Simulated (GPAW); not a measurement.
# BTe (GaSe-type monolayer): G0W0 on several meshes in GPAW

Aim: the GW shift of BTe (GaSe-type monolayer) against the k mesh.

Calculated with GPAW 26.7.0; PBE and many-body steps on it, plane waves.

## 1. Starting point

The cell holds 4 atoms: 2 B and 2 Te. Its edges and angles: a = 3.554 Å, b = 3.554 Å, c = 14.500 Å, α = 90.0°, β = 90.0°, γ = 120.0°. Vacuum lies along c.

Coordinates:

```
B Te
1.0
     3.55373    0.00000    0.00000
    -1.77686    3.07762    0.00000
     0.00000    0.00000   14.50000
B Te
2 2
Direct
  0.33333 0.66667 0.55902
  0.33333 0.66667 0.44098
  0.66667 0.33333 0.63195
  0.66667 0.33333 0.36805
```

The structure was relaxed with PBE. The runs that relaxed it are not among those shown. Spin-orbit coupling is left out unless a step names it.

## 2. Empty states on the mesh, 9×9×1 mesh, 267 bands

This step: GPAW 26.7.0; DFT, PBE, plane waves, PAW.

The sums over transitions need many empty states on a uniform mesh; this step solves for them.

Input file run.py:

```python
import json
import numpy as np
from gpaw.mpi import world
from gpaw import GPAW

calc = GPAW('gs.gpw').fixed_density(kpts={'size': (9, 9, 1), 'gamma': True},
    nbands=311,
    convergence={'bands': 267},
    txt='nscf.txt')
calc.write('full.gpw', mode='all')
res = {}
kpts = calc.get_ibz_k_points()
res['kpts'] = kpts
res['eigenvalues'] = [calc.get_eigenvalues(kpt=k) for k in range(len(kpts))]
res['n_electrons'] = calc.get_number_of_electrons()

if world.rank == 0:
    with open('result.json', 'w') as f:
        json.dump(res, f, default=lambda x: x.tolist())
```

On the command line:

```
mpirun -n 4 gpaw python run.py
```

Numbers of over 12 decimals in the logs are rounded to 6 here.

Output:

```text
Diagonalizing LCAO Hamiltonian
Converting LCAO to pw mode
convergence criteria:
- Maximum integral of absolute [eigenst]ate change: 4e-08 eV^2 / valence electron
maximum number of iterations: 100

SCF iterations
|iter     |     time |      energy | eigst |  dens |
|iter:   1|  |             | +4.81 |       |
|iter:   2|  |             | +3.65 |       |
|iter:   3|  |             | +2.56 |       |
[...]
|iter:  17|  |             | -7.11 |       |
|iter:  18|  |             | -7.40 |       |
|iter:  19|  |             | -7.57c|       |
SCF steps: 19
  __  _  _
 | _ |_)|_||  |
 |__||  | ||/\| - 26.7.0

Input parameters:
  mode=PW(ecut=600.0),
  convergence={'bands': 267},
  gpts=array([21, 21, 84]),
  kpts=MonkhorstPack(size=(9, 9, 1), gamma=True),
  maxiter=100,
  nbands=311,
  occupations=Occupations(name='fermi-dirac', width=0.001, fixmagmom=False),
  parallel={},
  xc=XC(name='PBE')
# Writing to full.gpw (mode='all')
  [... matrices ...]

timing:  # [seconds]
  Total: 0.100  # ━━━━━━━━━━━━━━━━━━━━━━━━━━━━━━━━━━━━━━━━━━━━━━━━━━━━━━━━━━━
```

Run time: 4.2 min. Hardware: 4 MPI ranks of Arm Neoverse V1, shared host; peak memory 1.5 GiB; 17 min of CPU time.

This step gave:

- gap: 1.519 eV
- k of the valence top: 0, 0, 0
- k of the conduction bottom: 0.3333, 0.3333, 0
- least direct gap: 2.376 eV
- k points computed: 12
- lowest point of the top converged band, above the valence top: 74.3000 eV

On this mesh the gap is 1.519 eV.

## 3. 9×9×1

G0W0 replaces the xc potential by the self-energy, built once from these orbitals. Only a window of levels is corrected, while the sums run over the empty bands that the input names.

This step: G0W0 on PBE, plane waves, PAW.

Input file run.py:

```python
import json
import numpy as np
from gpaw.mpi import world
from gpaw.response.g0w0 import G0W0

gw = G0W0('full.gpw',
    filename='gw',
    kpts=[0, 6],
    bands=(7, 11),
    ecut=48,
    nbands=119,
    truncation='2D',
    integrate_gamma='sphere',
    q0_correction=True,
    frequencies={'type': 'nonlinear', 'domega0': 0.15, 'omega2': 15.0},
    eta=0.1,
    nblocksmax=True)
gw.calculate()
res = {mode: {k: v for k, v in r.items() if k != 'sigma_eskwn'}
       for mode, r in gw.all_results.items()}

if world.rank == 0:
    with open('result.json', 'w') as f:
        json.dump(res, f, default=lambda x: x.tolist())
```

On the command line:

```
mpirun -n 4 gpaw python run.py
```

Output:

```text
Using integrator: PointIntegrator
NonLinearFrequencyDescriptor(from 0.000 to 58.382 eV, 150 points)
Nonperiodic BCs:  [False False  True]
Using integrator: PointIntegrator
NonLinearFrequencyDescriptor(from 0.000 to 58.382 eV, 150 points)
Nonperiodic BCs:  [False False  True]
Applying analytical 2D correction to W:
    Evaluating Gamma point contribution to W on a 17x17x1 grid
  ___  _ _ _
 |   || | | |
 | | || | | |
 |__ ||_____|
 |___|

BZ k-points: Symmetries present (total): 12

  [... matrices ...]
81 k-points: 9 x 9 x 1 Monkhorst-Pack grid
12 k-points in the irreducible part of the Brillouin zone
       k-points in crystal coordinates                weights
   0:     0.00000000    0.00000000    0.00000000          1/81
   1:     0.11111111    0.00000000    0.00000000          6/81
   2:     0.22222222   -0.11111111    0.00000000          6/81
   3:     0.22222222    0.00000000    0.00000000          6/81
   4:     0.33333333   -0.11111111    0.00000000         12/81
   5:     0.33333333    0.00000000    0.00000000          6/81
   6:     0.33333333    0.33333333    0.00000000          2/81
   7:     0.44444444   -0.22222222    0.00000000          6/81
   8:     0.44444444   -0.11111111    0.00000000         12/81
   9:     0.44444444    0.00000000    0.00000000          6/81
          ...
  11:     0.44444444    0.44444444    0.00000000          6/81

Distributing spins, k-points and bands (1 x 2 x 4) over 1 process
Number of blocks: 4

Quasi particle states:
k-points (IBZ indices): [0, 6]
Band range: (7, 11)
  [... matrices ...]
Computational parameters:
Plane wave cut-off: 48 eV
Number of bands: 119
Coulomb cutoff: 2D
Broadening: 0.1 eV

fxc modes: GW
Kernel: RPA
Using full-frequency real axis integration
Summing all q:

Calculating screened Coulomb potential
2D Coulomb truncation
NonLinearFrequencyDescriptor(from 0.000 to 58.382 eV, 150 points)
Removing empty qpoint cache files...

Calculating chi0 body with:
    Ground state adapter containing:
    Number of spins: 1
    Number of kpoints: 81
    Number of irreducible kpoints: 12
    Number of completely occupied states: 9
    Number of partially occupied states: 9
    Occupied states memory: 5.087219 M / cpu

    Linear response parametrization:
    q_c: [0.0, 0.0, 0.0]
    Number of frequency points: 150
    Planewave cutoff: 48.0
    Number of bands: 119
    Number of planewaves: 101
    Broadening (eta): 0.1
    comm.size: 4
    kncomm.size: 1
    blockcomm.size: 4

    Memory estimate of potentially large arrays:
        chi0_wGG: 5.837059 M / cpu
Integrating chi0 body.

Symmetries of q_c:
    Direct symmetries (Uq -> q): 12
    Indirect symmetries (TUq -> q): 12
In total 24 allowed symmetries.

  [... matrices ...]
12 groups of equivalent kpoints. 85.185185% reduction.

Integral kind: spectral function
Integrating chi0 head and wings.

Symmetries of q_c:
    Direct symmetries (Uq -> q): 12
    Indirect symmetries (TUq -> q): 12
In total 24 allowed symmetries.

  [... matrices ...]
12 groups of equivalent kpoints. 85.185185% reduction.

Integral kind: spectral function wings

Calculating chi0 body with:
    Ground state adapter containing:
    Number of spins: 1
    Number of kpoints: 81
    Number of irreducible kpoints: 12
    Number of completely occupied states: 9
    Number of partially occupied states: 9
[... the further q-points ...]

Results:
f:      Occupation numbers
eps:     KS-eigenvalues [eV]
vxc:     KS vxc [eV]
exx:     Exact exchange [eV]
sigma:   Self-energies [eV]
dsigma:  Self-energy derivatives
Z:       Renormalization factors
qp:      QP-energies [eV]

k-point 0 (0): (0.000, 0.000, 0.000)                GW
band       f     eps     vxc     exx   sigma  dsigma       Z      qp
                                                                   GW
   7   1.000   1.035 -15.073 -16.065   0.912  -0.275   0.784   0.972
   8   1.000   1.035 -15.073 -16.065   0.912  -0.275   0.784   0.972
   9   0.000   3.411 -14.212  -9.449  -3.313  -0.300   0.769   4.526
  10   0.000   3.810 -13.691  -9.252  -3.056  -0.300   0.769   4.874

k-point 1 (6): (0.333, 0.333, 0.000)                GW
band       f     eps     vxc     exx   sigma  dsigma       Z      qp
                                                                   GW
   7   1.000  -2.093 -13.113 -15.955   2.156  -0.359   0.736  -2.597
   8   1.000  -0.152 -13.783 -15.959   1.597  -0.296   0.772  -0.600
   9   0.000   2.554 -10.677  -6.792  -2.968  -0.279   0.782   3.271
  10   0.000   4.724 -11.596  -7.138  -3.406  -0.306   0.766   5.530
```

Elapsed: 2.9 min, on 4 MPI ranks; peak memory 2.1 GiB; 12 min of CPU time.

This step gave:

| Quantity | Value |
| --- | --- |
| G0W0 gap on the points computed | 2.299 eV |
| least direct G0W0 gap on the computed points | 3.554 eV |
| Z at the valence top | 0.7842 |
| Z at the conduction bottom | 0.7821 |
| starting gap on the mesh | 1.519 eV |
| k of the valence top | 0, 0, 0 |
| k of the conduction bottom | 0.3333, 0.3333, 0 |

The gap on the mesh goes from 1.52 eV to 2.30 eV, a correction of +0.78 eV.

## 4. Empty states on the mesh, 6×6×1 mesh, 129 bands

This step: DFT, PBE, plane waves, PAW.

Input file run.py:

```python
import json
import numpy as np
from gpaw.mpi import world
from gpaw import GPAW

calc = GPAW('gs.gpw').fixed_density(kpts={'size': (6, 6, 1), 'gamma': True},
    nbands=150,
    convergence={'bands': 129},
    txt='nscf.txt')
calc.write('full.gpw', mode='all')
res = {}
kpts = calc.get_ibz_k_points()
res['kpts'] = kpts
res['eigenvalues'] = [calc.get_eigenvalues(kpt=k) for k in range(len(kpts))]
res['n_electrons'] = calc.get_number_of_electrons()

if world.rank == 0:
    with open('result.json', 'w') as f:
        json.dump(res, f, default=lambda x: x.tolist())
```

On the command line:

```
mpirun -n 4 gpaw python run.py
```

Output:

```text
Diagonalizing LCAO Hamiltonian
Converting LCAO to pw mode
convergence criteria:
- Maximum integral of absolute [eigenst]ate change: 4e-08 eV^2 / valence electron
maximum number of iterations: 100

SCF iterations
|iter     |     time |      energy | eigst |  dens |
|iter:   1|  |             | +4.39 |       |
|iter:   2|  |             | +3.13 |       |
|iter:   3|  |             | +2.03 |       |
[...]
|iter:  15|  |             | -7.16 |       |
|iter:  16|  |             | -7.36 |       |
|iter:  17|  |             | -7.69c|       |
SCF steps: 17
  __  _  _
 | _ |_)|_||  |
 |__||  | ||/\| - 26.7.0

Input parameters:
  mode=PW(ecut=600.0),
  convergence={'bands': 129},
  gpts=array([21, 21, 84]),
  kpts=MonkhorstPack(size=(6, 6, 1), gamma=True),
  maxiter=100,
  nbands=150,
  occupations=Occupations(name='fermi-dirac', width=0.001, fixmagmom=False),
  parallel={},
  xc=XC(name='PBE')
# Writing to full.gpw (mode='all')
  [... matrices ...]

timing:  # [seconds]
  Total: 0.050  # ━━━━━━━━━━━━━━━━━━━━━━━━━━━━━━━━━━━━━━━━━━━━━━━━━━━━━━━━━━━
```

Elapsed: 57 s, on 4 MPI ranks; peak memory 1.1 GiB; 3.8 min of CPU time.

Numbers from this step:

| Property | Result |
| --- | --- |
| gap | 1.519 eV |
| k of the valence top | 0, 0, 0 |
| k of the conduction bottom | 0.3333, 0.3333, 0 |
| least direct gap | 2.376 eV |
| k points computed | 7 |
| lowest point of the top converged band, above the valence top | 43.57 eV |

On this mesh the gap is 1.519 eV.

## 5. 6×6×1

This step: G0W0 on PBE, plane waves, PAW.

Input file run.py:

```python
import json
import numpy as np
from gpaw.mpi import world
from gpaw.response.g0w0 import G0W0

gw = G0W0('full.gpw',
    filename='gw',
    kpts=[0, 4],
    bands=(7, 11),
    ecut=48,
    nbands=119,
    truncation='2D',
    integrate_gamma='sphere',
    q0_correction=True,
    frequencies={'type': 'nonlinear', 'domega0': 0.15, 'omega2': 15.0},
    eta=0.1,
    nblocksmax=True)
gw.calculate()
res = {mode: {k: v for k, v in r.items() if k != 'sigma_eskwn'}
       for mode, r in gw.all_results.items()}

if world.rank == 0:
    with open('result.json', 'w') as f:
        json.dump(res, f, default=lambda x: x.tolist())
```

On the command line:

```
mpirun -n 4 gpaw python run.py
```

Output:

```text
Using integrator: PointIntegrator
NonLinearFrequencyDescriptor(from 0.000 to 58.382 eV, 150 points)
Nonperiodic BCs:  [False False  True]
Using integrator: PointIntegrator
NonLinearFrequencyDescriptor(from 0.000 to 58.382 eV, 150 points)
Nonperiodic BCs:  [False False  True]
Applying analytical 2D correction to W:
    Evaluating Gamma point contribution to W on a 25x25x1 grid
  ___  _ _ _
 |   || | | |
 | | || | | |
 |__ ||_____|
 |___|

BZ k-points: Symmetries present (total): 12

  [... matrices ...]
36 k-points: 6 x 6 x 1 Monkhorst-Pack grid + [1/12,1/12,0.000000]
7 k-points in the irreducible part of the Brillouin zone
       k-points in crystal coordinates                weights
   0:     0.00000000    0.00000000    0.00000000          1/36
   1:     0.16666667    0.00000000    0.00000000          6/36
   2:     0.33333333   -0.16666667    0.00000000          6/36
   3:     0.33333333    0.00000000    0.00000000          6/36
   4:     0.33333333    0.33333333    0.00000000          2/36
   5:     0.50000000    0.33333333    0.00000000         12/36
   6:     0.50000000    0.50000000    0.00000000          3/36

Distributing spins, k-points and bands (1 x 2 x 4) over 1 process
Number of blocks: 4

Quasi particle states:
k-points (IBZ indices): [0, 4]
Band range: (7, 11)
  [... matrices ...]
Computational parameters:
Plane wave cut-off: 48 eV
Number of bands: 119
Coulomb cutoff: 2D
Broadening: 0.1 eV

fxc modes: GW
Kernel: RPA
Using full-frequency real axis integration
Summing all q:

Calculating screened Coulomb potential
2D Coulomb truncation
NonLinearFrequencyDescriptor(from 0.000 to 58.382 eV, 150 points)
Removing empty qpoint cache files...

Calculating chi0 body with:
    Ground state adapter containing:
    Number of spins: 1
    Number of kpoints: 36
[...]
q_c: [1.3877787807814457e-17, 1.3877787807814457e-17, 0.0]
    Number of frequency points: 150
    Planewave cutoff: 48.0
    Number of bands: 119
    Number of planewaves: 101
    Broadening (eta): 0.1
    comm.size: 4
    kncomm.size: 1
    blockcomm.size: 4

    Memory estimate of potentially large arrays:
        chi0_wGG: 5.837059 M / cpu
Integrating chi0 body.

Symmetries of q_c:
    Direct symmetries (Uq -> q): 12
    Indirect symmetries (TUq -> q): 12
In total 24 allowed symmetries.

  [... matrices ...]
7 groups of equivalent kpoints. 80.555556% reduction.

Integral kind: spectral function
Integrating chi0 head and wings.

Symmetries of q_c:
    Direct symmetries (Uq -> q): 12
    Indirect symmetries (TUq -> q): 12
In total 24 allowed symmetries.

  [... matrices ...]
7 groups of equivalent kpoints. 80.555556% reduction.

Integral kind: spectral function wings

Calculating chi0 body with:
    Ground state adapter containing:
    Number of spins: 1
    Number of kpoints: 36
    Number of irreducible kpoints: 7
    Number of completely occupied states: 9
    Number of partially occupied states: 9
[... the further q-points ...]

Results:
f:      Occupation numbers
eps:     KS-eigenvalues [eV]
vxc:     KS vxc [eV]
exx:     Exact exchange [eV]
sigma:   Self-energies [eV]
dsigma:  Self-energy derivatives
Z:       Renormalization factors
qp:      QP-energies [eV]

k-point 0 (0): (0.000, 0.000, 0.000)                GW
band       f     eps     vxc     exx   sigma  dsigma       Z      qp
                                                                   GW
   7   1.000   1.035 -15.073 -16.137   0.993  -0.283   0.779   0.979
   8   1.000   1.035 -15.073 -16.137   0.993  -0.283   0.779   0.979
   9   0.000   3.411 -14.212  -9.379  -3.396  -0.293   0.773   4.522
[...]
k-point 1 (4): (0.333, 0.333, 0.000)                GW
band       f     eps     vxc     exx   sigma  dsigma       Z      qp
                                                                   GW
[...]
9   0.000   2.554 -10.677  -6.792  -2.990  -0.281   0.781   3.253
  10   0.000   4.724 -11.596  -7.138  -3.428  -0.313   0.762   5.509
```

Wall time 52 s (4 MPI ranks); peak memory 1.4 GiB.

This step gave:

```yaml
g0w0_gap_on_the_points_computed: 2.274 eV
least_direct_g0w0_gap_on_the_computed_points: 3.543 eV
z_at_the_valence_top: 0.7792
z_at_the_conduction_bottom: 0.7807
starting_gap_on_the_mesh: 1.519 eV
k_of_the_valence_top: 0, 0, 0
k_of_the_conduction_bottom: 0.3333, 0.3333, 0
```

Against G0W0 in GPAW (9×9×1 mesh, 119 bands, screening to 48 eV, full frequency, Hilbert transform), the gap moves by −0.025 eV.

## 6. The runs together

Times are wall times on 4 MPI ranks of Arm Neoverse V1, shared host, good to a factor of about two.

| run | mesh | bands | screening cutoff (eV) | DFT gap (eV) | gap on the mesh (eV) | direct (eV) | time |
| --- | --- | --- | --- | --- | --- | --- | --- |
| 9×9×1 | 9×9×1 | 119 | 48 | 1.519 | 2.299 | 3.554 | 2.9 min |
| 6×6×1 | 6×6×1 | 119 | 48 | 1.519 | 2.274 | 3.543 | 52 s |

## 7. Outcome

| Property | Result |
| --- | --- |
| 9×9×1 | 2.299 eV |
| 6×6×1 | 2.274 eV |
| known limits | not at the basis limit; no spin-orbit coupling |

6×6×1: −0.025 eV against 9×9×1. Bands and cutoff are finite, so the gap is not at the basis limit. The miss can reach some tenths of an eV and take either sign; the mesh is an error of its own. These stock PAW sets were not made for GW; the filled d or f shell of Te lies in the frozen core, which bears on start and correction. In the G0W0 runs levels were corrected at 2 k points alone, so a gap called «on the mesh» is the least over those, and an edge elsewhere would be missed. The many-body steps are scalar-relativistic: spin-orbit coupling is not in them.

[Paths, hosts, dates, memory and timing lines, banners, echoed tables and standing remarks are left out of the program output.]

[Logs are printed without paths, hosts, clocks, repeated set-up lines and the standing remarks that a program may print on its own settings, such as how far it seeks lower states.]

[Runs of the session that timed out or met a known fault of the program may be left out.]

[Hosts, paths, dates, database ids (printed as entryN), source tags and the programs' standing remarks are cut or masked in the printed files.]
